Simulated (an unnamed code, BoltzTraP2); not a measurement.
# NaTlI2 (invented, CuAu-ordered zincblende type): deformation potentials from strained cells

Aim: how do the band edges of NaTlI2 (invented, CuAu-ordered zincblende type) move and split under small strains? The cell was relaxed beforehand at this level; its volume lies 28.4 % over that of the starting entry.

Calculated with the unnamed code; DFT PBEsol, scalar-relativistic, plane waves, PAW.

**1. Starting point**

Symmetry: P-4m2, No. 115, tetragonal system. Conventional cell: a = 5.215 Å, b = 5.215 Å, c = 7.452 Å, α = 90.00°, β = 90.00°, γ = 90.00°. Nearest to Na lie 4 I at 3.08 Å. Tl has 4 I at 3.34 Å nearest. Nearest to I lie 2 Na at 3.08 Å and 2 Tl at 3.34 Å. Farther neighbours and most contacts between anions are not listed.

**2. Tighter thresholds**

The runs that follow take small differences, which need a base closer to rest than an ordinary relaxation gives.

File input.yaml:

```yaml
crystal:
  lattice:
    - [5.2145210312, 0.0, 0.0]
    - [0.0, 5.2145210312, 0.0]
    - [0.0, 0.0, 7.4518977022]
  atoms:
    - { symbol: Na, position: [0.0, 0.0, 0.0] }
    - { symbol: Tl, position: [0.5, 0.5, 0.5] }
    - { symbol: I, position: [0.0, 0.5, 0.2195470284] }
    - { symbol: I, position: [0.5, 0.0, 0.7804529716] }
kpoints:
  mp_grid: { grid: [6, 6, 4] }
hamiltonian:
  xc: pbesol
scf:
  occupations: { method: fixed }
output:
  forces: true
  stress: true
  eigenvalues: true
relax:
  adjacent_minimum: "off"
  f_tol: 0.001
  max_steps: 60
  cell: { stress_tol: 0.01 }
```

Run with:

```sh
dft run input.yaml --threads 2 --pin off --max-ram 5120MiB --backend cpu --events-out ev --progress --plain --runs-dir out
```

Numbers of over 12 decimals in the logs are rounded to 6 here.

The log of the run:

```text
Engine: dft, x86_64-unknown-linux-gnu
Pseudopotentials: kind: paw
Pseudopotential: Na, paw, valence charge 9, recommended cutoff 420 eV (normal), Na.paw
Pseudopotential: Tl, paw, valence charge 13, recommended cutoff 420 eV (normal), Tl.paw
Pseudopotential: I, paw, valence charge 17, recommended cutoff 420 eV (normal), I.paw
Functional definition: PBEsol
  exchange = pbesol_x
[...]
F+E_penalty+E_count = -27639.33681157 eV   max|allowed force component| = 3.483e-4 eV/Å   (the final SCF, on the basis selected at the relaxed cell)
  cell:  # Å, volume = 202.5969 Å³
    - [5.215223, 0, 0]
    - [0, 5.215223, 0.0]
    - [0, 0.0, 7.448812]
  atoms:
    - { symbol: Na, position: [0, 0, 0.0] }
    - { symbol: Tl, position: [0.5, 0.5, 0.500000] }
    - { symbol: I, position: [0, 0.5, 0.219214] }
    - { symbol: I, position: [0.5, 0, 0.780786] }
[key lines of the parts left out:]
SCF converged after 6 iterations
Free energy (F): -27639.336812 eV
Fermi energy:    1.940789 eV
P = ⅓ Tr σ = -0.0010 GPa (-0.010 kbar)
```

Run time: 27 s. Hardware: 2 threads of Intel Xeon Platinum 8375C at 2.90GHz (Ice Lake), shared host; peak memory 0.57 GiB; 53 s of CPU time.

Little changed from the start: no atom moved by 0.005 Å and no cell edge by 0.1 %.

This step gave:

- free energy: -27639.3368 eV
- pressure: -0.001017 GPa
- energy per atom: -6909.8342 eV
- volume per atom: 50.65 Å³
- VBM k: -0.5, -0.5, -0.5
- CBM k: 0, 0, -0.5
- gap on the ground-state mesh: 2.624 eV
- direct gap on the ground-state mesh: 3.001 eV

**3. Effective masses**

Central differences along 13 directions give the curvature at each extremum. Two step lengths are used, which the caption names.

File input.yaml:

```yaml
crystal:
  lattice:
    - [5.2152230948, 0.0, 0.0]
    - [0.0, 5.2152230948, 0.0]
    - [0.0, 0.0, 7.448812242]
  atoms:
    - { symbol: Na, position: [0.0, 0.0, 0.0] }
    - { symbol: Tl, position: [0.5, 0.5, 0.5] }
    - { symbol: I, position: [0.0, 0.5, 0.2192141479] }
    - { symbol: I, position: [0.5, 0.0, 0.7807858521] }
kpoints:
  mp_grid: { grid: [6, 6, 4] }
hamiltonian:
  xc: pbesol
scf:
  occupations: { method: gaussian, width: 0.01 }
  n_extra_bands: 10
output:
  eigenvalues: true
  eigenstates:
    kpoints:
      - [0.0, 0.0, -0.5]
      - [0.006640228, 0.0, -0.5]
      - [0.0, 0.006640228, -0.5]
      - [0.0, 0.0, -0.490515878]
      - [0.00469535, 0.00469535, -0.5]
      - [0.00469535, -0.00469535, -0.5]
      - [0.00469535, 0.0, -0.493293713]
      - [0.00469535, 0.0, -0.506706287]
      [... 257 more points cut here ...]
checkpoint:
  read: start.run
  write: ck
  compress: false
  write_wavefunctions: false
  write_every: 100000
```

The log of the run:

```text
Warning: checkpoint.read: basis.xc_grid differs: saved 2, current 1 (points along each axis for each point of the dense box; where the key is left out runs that use forces, runs that use the stress, dielectric runs by a finite field, finite-displacement phonons, runs of phonons.displacement_patterns under a GGA or a meta-GGA, phonons by method: dfpt, dielectric runs by the response, runs on support functions, runs on [...]
[...]
--- Band table (eV; the first three rows and the last of 30) ---
  k-point 0: bands = [... 24 lower, 0.7021, 0.8194, 0.8194, 0.8782, 4.9366, 5.6449, 6.0641, 6.0641, ... 6 higher]
  k-point 1: bands = [... 24 lower, 0.3741, 0.7356, 0.7356, 1.3120, 4.7436, 5.9638, 6.1351, 6.1351, ... 6 higher]
  k-point 2: bands = [... 24 lower, 0.5387, 0.5550, 0.5550, 1.5633, 4.5646, 6.2102, 6.2102, 6.5463, ... 6 higher]
  k-point 29: bands = [... 24 lower, 0.2205, 0.2205, 0.3134, 1.9408, 5.5286, 5.5286, 6.9369, 7.3949, ... 6 higher]
[key lines of the parts left out:]
SCF converged after 3 iterations
Free energy (F): -27639.336840 eV
Fermi energy:    3.252715 eV
```

Run time: 51 s. Hardware: 2 threads; peak memory 1.1 GiB; 1.7 min of CPU time.

This step gave:

```
gap                             : 2.624 eV
least direct gap at the extrema : 3.001 eV
```

Principal masses from central differences at 0.008 and 0.03 1/Å; none where several bands meet, where no mass tensor could be fitted or where the gap at the point is too small for a parabola. Band extrema:

```tsv
band	point	k1	k2	k3	valleys in the zone	degeneracy	E - E_VBM (eV)	direct gap there (eV)	m1 (m_e)	m2 (m_e)	m3 (m_e)	DOS mass of one valley (m_e)	conductivity mass (m_e)	non-parabolicity (1/eV)
conduction	Z	0	0	-0.5	1	1	2.624	3.001	0.439	0.439	0.765	0.528	0.512	-
conduction	M	-0.5	-0.5	0	1	2	2.892	3.383	-	-	-	-	-	-
conduction	R	0	-0.5	-0.5	2	1	3.211	4.031	0.87	1.14	1.32	1.09	1.08	-
valence	A	-0.5	-0.5	-0.5	1	1	0	3.588	0.635	1.39	1.39	1.07	0.995	-
valence	(0.12,-0.5,0)	0.125	-0.5	0	4	1	-0.2143	3.584	0.85	2.08	2.41	1.62	1.45	-
```

The refined gap is 2.624 eV, within a few meV of the value on the ground-state mesh. Spin–orbit coupling is left out, and with these heavy atoms it can move the edges and change the masses.

**4. Strained cell: uniform, +0.5 %**

Uniform scaling of the cell gives the volume potentials and the stiffness against it.

The cell differs from the one that the last finished run ended in (a 5.215 → 5.241 Å, b 5.215 → 5.241 Å, c 7.449 → 7.486 Å).

File input.yaml:

```yaml
crystal:
  lattice:
    - [5.2412992103, 0.0, 0.0]
    - [0.0, 5.2412992103, 0.0]
    - [0.0, 0.0, 7.4860563032]
  atoms:
    - { symbol: Na, position: [0.0, 0.0, 0.0] }
    - { symbol: Tl, position: [0.5, 0.5, 0.5] }
    - { symbol: I, position: [0.0, 0.5, 0.2192141479] }
    - { symbol: I, position: [0.5, 0.0, 0.7807858521] }
kpoints:
  mp_grid: { grid: [4, 4, 4] }
hamiltonian:
  xc: pbesol
scf:
  occupations: { method: gaussian, width: 0.01 }
  n_extra_bands: 8
output:
  forces: true
  stress: true
  eigenvalues: true
  eigenstates:
    kpoints:
      - [0.0, 0.0, 0.5]
      - [0.5, 0.5, 0.0]
      - [0.0, 0.5, 0.5]
      - [0.5, 0.0, 0.5]
      - [0.5, 0.5, 0.5]
  write_potential: true
  volumetric_format: npy
relax:
  adjacent_minimum: "off"
  f_tol: 0.002
  max_steps: 30
```

The log of the run:

```text
[...]
k-point 17: bands = [... 24 lower, 0.1389, 0.1389, 0.2275, 1.8102, 5.4085, 5.4085, 6.8074, 7.2791, ... 4 higher]
--- Relaxed structure (3 steps of the walk, 3 accepted, 0 SCFs on fresh bases) ---
  F+E_penalty+E_count = -27639.33529488 eV   max|allowed force component| = 4.865e-5 eV/Å
  atoms:
    - { symbol: Na, position: [0, 0.0, 0.0] }
    - { symbol: Tl, position: [0.5, 0.5, 0.500000] }
    - { symbol: I, position: [0, 0.5, 0.219964] }
    - { symbol: I, position: [0.5, 0.0, 0.780036] }
[key lines of the parts left out:]
SCF converged after 4 iterations
Free energy (F): -27639.335295 eV
Fermi energy:    3.131305 eV
P = ⅓ Tr σ = -0.1568 GPa (-1.568 kbar)
```

Elapsed: 12 s, on 2 threads; peak memory 0.54 GiB.

The steps of the relaxation:

```tsv
step	energy less that of the first step (eV)	largest force component (eV/Å)
1	0.0000	0.0117
2	-0.0001	0.0043
3	-0.0001	0.0000
```

Forces are held to the 8 operations that the run works with; a distortion that breaks them can't arise in this run.

The relaxed structure:

```xyz
4
Lattice="5.2413 0.0000 0.0000 0.0000 5.2413 0.0000 0.0000 0.0000 7.4861" Properties=species:S:1:pos:R:3 pbc="T T T"
Na    0.0000    0.0000    0.0000
Tl    2.6206    2.6206    3.7430
I     0.0000    2.6206    1.6467
I     2.6206    0.0000    5.8394
```

A gap read on the k-mesh alone can miss the band edges.

From the run's Fermi level; bands 1 to 28 are filled. Levels at the listed points:

```tsv
k1	k2	k3	band 26 (eV)	band 27 (eV)	band 28 (eV)	band 29 (eV)	band 30 (eV)	band 31 (eV)
0	0	0.5	-2.667	-2.667	-1.694	1.321	2.947	2.947
0.5	0.5	0	-2.935	-2.777	-1.79	1.604	1.604	3.847
0	0.5	0.5	-2.604	-2.592	-2.119	1.905	2.696	2.845
0.5	0	0.5	-2.604	-2.592	-2.119	1.905	2.696	2.845
0.5	0.5	0.5	-2.992	-2.904	-1.321	2.277	2.277	3.676
```

The pressure is -0.16 GPa.

**5. Strained cell: uniform, -0.5 %**

The opposite sign, so that central differences cancel the even orders.

The cell differs from the one that the last finished run ended in (a 5.241 → 5.189 Å, b 5.241 → 5.189 Å, c 7.486 → 7.412 Å).

input.yaml: that of step 4 with these lines changed.

```diff
@@ -2,5 +2,5 @@
   lattice:
-    - [5.2412992103, 0.0, 0.0]
-    - [0.0, 5.2412992103, 0.0]
-    - [0.0, 0.0, 7.4860563032]
+    - [5.1891469794, 0.0, 0.0]
+    - [0.0, 5.1891469794, 0.0]
+    - [0.0, 0.0, 7.4115681808]
   atoms:
```

The log of the run:

```text
[...]
Crystal: 4 atoms, lattice volume = 199.573 Å³
Basis set: ecut = 420 eV, 3905 PW (Γ), exchange–correlation on 72×72×100 points (8 copies of the dense FFT grid, shifted against one another)
Bands: 36, of which v1, the nominal top of the filled ones, is band 28 counted from 1 (27 counted from 0)
Symmetry: 8 space group operations
[...]
k-point 17: bands = [... 24 lower, 0.3038, 0.3038, 0.4012, 2.0754, 5.6516, 5.6516, 7.0692, 7.5127, ... 4 higher]
--- Relaxed structure (3 steps of the walk, 3 accepted, 0 SCFs on fresh bases) ---
  F+E_penalty+E_count = -27639.33529974 eV   max|allowed force component| = 3.245e-6 eV/Å
  atoms:
    - { symbol: Na, position: [0, 0.0, 0.0] }
    - { symbol: Tl, position: [0.5, 0.5, 0.5] }
    - { symbol: I, position: [0, 0.5, 0.218529] }
    - { symbol: I, position: [0.5, 0.0, 0.781471] }
[key lines of the parts left out:]
SCF converged after 4 iterations
Free energy (F): -27639.335300 eV
Fermi energy:    3.377317 eV
P = ⅓ Tr σ = 0.1666 GPa (1.666 kbar)
```

Wall time 12 s (2 threads); peak memory 0.51 GiB.

Step by step:

```tsv
step	energy less that of the first step (eV)	largest force component (eV/Å)
1	0.0000	0.0117
2	-0.0001	0.0036
3	-0.0001	0.0000
```

The run keeps the 8 symmetry operations that it works with, so distortions that break them were not tested.

The relaxed structure:

```xyz
4
Lattice="5.1891 0.0000 0.0000 0.0000 5.1891 0.0000 0.0000 0.0000 7.4116" Properties=species:S:1:pos:R:3 pbc="T T T"
Na    0.0000    0.0000    0.0000
Tl    2.5946    2.5946    3.7058
I     0.0000    2.5946    1.6196
I     2.5946    0.0000    5.7919
```

From the run's Fermi level; bands 1 to 28 are filled. Levels at the listed points:

```tsv
k1	k2	k3	band 26 (eV)	band 27 (eV)	band 28 (eV)	band 29 (eV)	band 30 (eV)	band 31 (eV)
0	0	0.5	-2.729	-2.729	-1.685	1.302	2.969	2.969
0.5	0.5	0	-3.01	-2.845	-1.815	1.555	1.555	3.828
0	0.5	0.5	-2.66	-2.651	-2.145	1.893	2.697	2.872
0.5	0	0.5	-2.66	-2.651	-2.145	1.893	2.697	2.872
0.5	0.5	0.5	-3.074	-2.976	-1.302	2.274	2.274	3.692
```

The pressure is 0.17 GPa.

From the first step to the last the energy fell by 0.000 eV, and the largest move was 0.005 Å (I4 and 1 other atom alike).

**6. Strained cell: along x, +0.5 %**

A stretch along x gives the potentials and stresses for that axis.

The cell differs from the one that the last finished run ended in (a 5.189 → 5.241 Å, b 5.189 → 5.215 Å, c 7.412 → 7.449 Å).

input.yaml: that of step 5 with these lines changed.

```diff
@@ -2,5 +2,5 @@
   lattice:
-    - [5.1891469794, 0.0, 0.0]
-    - [0.0, 5.1891469794, 0.0]
-    - [0.0, 0.0, 7.4115681808]
+    - [5.2412992103, 0.0, 0.0]
+    - [0.0, 5.2152230948, 0.0]
+    - [0.0, 0.0, 7.448812242]
   atoms:
```

The log of the run:

```text
[...]
Crystal: 4 atoms, lattice volume = 203.610 Å³
Basis set: ecut = 420 eV, 4005 PW (Γ), exchange–correlation on 72×72×100 points (8 copies of the dense FFT grid, shifted against one another)
Bands: 36, of which v1, the nominal top of the filled ones, is band 28 counted from 1 (27 counted from 0)
Symmetry: 4 space group operations
[...]
--- Relaxed structure (3 steps of the walk, 3 accepted, 0 SCFs on fresh bases) ---
  F+E_penalty+E_count = -27639.33664800 eV   max|allowed force component| = 8.011e-4 eV/Å
  atoms:
    - { symbol: Na, position: [0.0, 0.0, -0.000488857] }
    - { symbol: Tl, position: [0.5, 0.500000, 0.499499] }
    - { symbol: I, position: [0.0, 0.500000, 0.219887] }
    - { symbol: I, position: [0.5, 0.0, 0.781102] }
[key lines of the parts left out:]
SCF converged after 5 iterations
Free energy (F): -27639.336648 eV
Fermi energy:    3.213588 eV
P = ⅓ Tr σ = -0.0544 GPa (-0.544 kbar)
```

It took 17 s on 2 threads; peak memory 0.57 GiB; 34 s of CPU time.

The steps of the relaxation:

```tsv
step	energy less that of the first step (eV)	largest force component (eV/Å)
1	0.0000	0.0125
2	0.0000	0.0068
3	-0.0001	0.0008
```

The run keeps the 4 symmetry operations that it works with, so distortions that break them were not tested.

Final coordinates:

```
Na Tl I
1.0
     5.24130    0.00000    0.00000
     0.00000    5.21522    0.00000
     0.00000    0.00000    7.44881
Na Tl I
1 1 2
Direct
  0.00000 0.00000 0.99951
  0.50000 0.50000 0.49950
  0.00000 0.50000 0.21989
  0.50000 0.00000 0.78110
```

From the run's Fermi level; bands 1 to 28 are filled. Levels at the listed points:

```tsv
k1	k2	k3	band 26 (eV)	band 27 (eV)	band 28 (eV)	band 29 (eV)	band 30 (eV)	band 31 (eV)
0	0	0.5	-2.699	-2.684	-1.694	1.313	2.946	2.958
0.5	0.5	0	-2.959	-2.799	-1.798	1.58	1.595	3.843
0	0.5	0.5	-2.623	-2.622	-2.136	1.903	2.687	2.853
0.5	0	0.5	-2.621	-2.609	-2.122	1.907	2.697	2.85
0.5	0.5	0.5	-3.019	-2.928	-1.313	2.271	2.288	3.687
```

First to last step the energy falls by 0.000 eV; the largest move, 0.005 Å, is that of I3.

**7. Strained cell: along x, -0.5 %**

The opposite sign, so that central differences cancel the even orders.

The cell differs from the one that the last finished run ended in (a 5.241 → 5.189 Å).

input.yaml: that of step 6 with these lines changed.

```diff
@@ -2,3 +2,3 @@
   lattice:
-    - [5.2412992103, 0.0, 0.0]
+    - [5.1891469794, 0.0, 0.0]
     - [0.0, 5.2152230948, 0.0]
```

The log of the run:

```text
[...]
Crystal: 4 atoms, lattice volume = 201.584 Å³
Basis set: ecut = 420 eV, 3949 PW (Γ), exchange–correlation on 72×72×100 points (8 copies of the dense FFT grid, shifted against one another)
Bands: 36, of which v1, the nominal top of the filled ones, is band 28 counted from 1 (27 counted from 0)
Symmetry: 4 space group operations
[...]
--- Relaxed structure (3 steps of the walk, 3 accepted, 0 SCFs on fresh bases) ---
  F+E_penalty+E_count = -27639.33662717 eV   max|allowed force component| = 9.661e-4 eV/Å
  atoms:
    - { symbol: Na, position: [0.0, 0.0, 0.000625518] }
    - { symbol: Tl, position: [0.5, 0.500000, 0.500444] }
    - { symbol: I, position: [0.0, 0.500000, 0.218563] }
    - { symbol: I, position: [0.5, 0.0, 0.780367] }
[key lines of the parts left out:]
SCF converged after 5 iterations
Free energy (F): -27639.336627 eV
Fermi energy:    3.292622 eV
P = ⅓ Tr σ = 0.0529 GPa (0.529 kbar)
```

It took 17 s on 2 threads; peak memory 0.56 GiB; 33 s of CPU time.

No atom moved by 0.005 Å in the relaxation.

From the run's Fermi level; bands 1 to 28 are filled. Levels at the listed points:

```tsv
k1	k2	k3	band 26 (eV)	band 27 (eV)	band 28 (eV)	band 29 (eV)	band 30 (eV)	band 31 (eV)
0	0	0.5	-2.711	-2.697	-1.686	1.311	2.957	2.97
0.5	0.5	0	-2.983	-2.822	-1.807	1.566	1.58	3.833
0	0.5	0.5	-2.638	-2.62	-2.127	1.895	2.708	2.864
0.5	0	0.5	-2.643	-2.635	-2.141	1.892	2.696	2.866
0.5	0.5	0.5	-3.043	-2.951	-1.311	2.264	2.28	3.682
```

**8. Strained cell: along z, +0.5 %**

A stretch along z gives the potentials and stresses for that axis.

The cell differs from the one that the last finished run ended in (a 5.189 → 5.215 Å, c 7.449 → 7.486 Å).

input.yaml: that of step 7 with these lines changed.

```diff
@@ -2,5 +2,5 @@
   lattice:
-    - [5.1891469794, 0.0, 0.0]
+    - [5.2152230948, 0.0, 0.0]
     - [0.0, 5.2152230948, 0.0]
-    - [0.0, 0.0, 7.448812242]
+    - [0.0, 0.0, 7.4860563032]
   atoms:
```

The log of the run:

```text
[...]
Crystal: 4 atoms, lattice volume = 203.610 Å³
Basis set: ecut = 420 eV, 4017 PW (Γ), exchange–correlation on 72×72×108 points (8 copies of the dense FFT grid, shifted against one another)
Bands: 36, of which v1, the nominal top of the filled ones, is band 28 counted from 1 (27 counted from 0)
Symmetry: 8 space group operations
[...]
k-point 17: bands = [... 24 lower, 0.1923, 0.1923, 0.2824, 1.8896, 5.4788, 5.4788, 6.8811, 7.3437, ... 4 higher]
--- Relaxed structure (3 steps of the walk, 3 accepted, 0 SCFs on fresh bases) ---
  F+E_penalty+E_count = -27639.33660391 eV   max|allowed force component| = 1.788e-5 eV/Å
  atoms:
    - { symbol: Na, position: [0, 0.0, 0.0] }
    - { symbol: Tl, position: [0.5, 0.5, 0.5] }
    - { symbol: I, position: [0, 0.5, 0.219659] }
    - { symbol: I, position: [0.5, 0.0, 0.780341] }
[key lines of the parts left out:]
SCF converged after 4 iterations
Free energy (F): -27639.336604 eV
Fermi energy:    3.209132 eV
P = ⅓ Tr σ = -0.0550 GPa (-0.550 kbar)
```

The job ended after 12 s (2 threads; peak memory 0.54 GiB).

(Part 1 of 2 ends here.)

[Launcher and loader lines and one remark on files are left out of these logs.]

[Logs are printed without paths, hosts, clocks, repeated set-up lines and the standing remarks that a program may print on its own settings, such as how far it seeks lower states.]

[Hosts, paths, dates, database ids (printed as entryN), source tags and the programs' standing remarks are cut or masked in the printed files.]
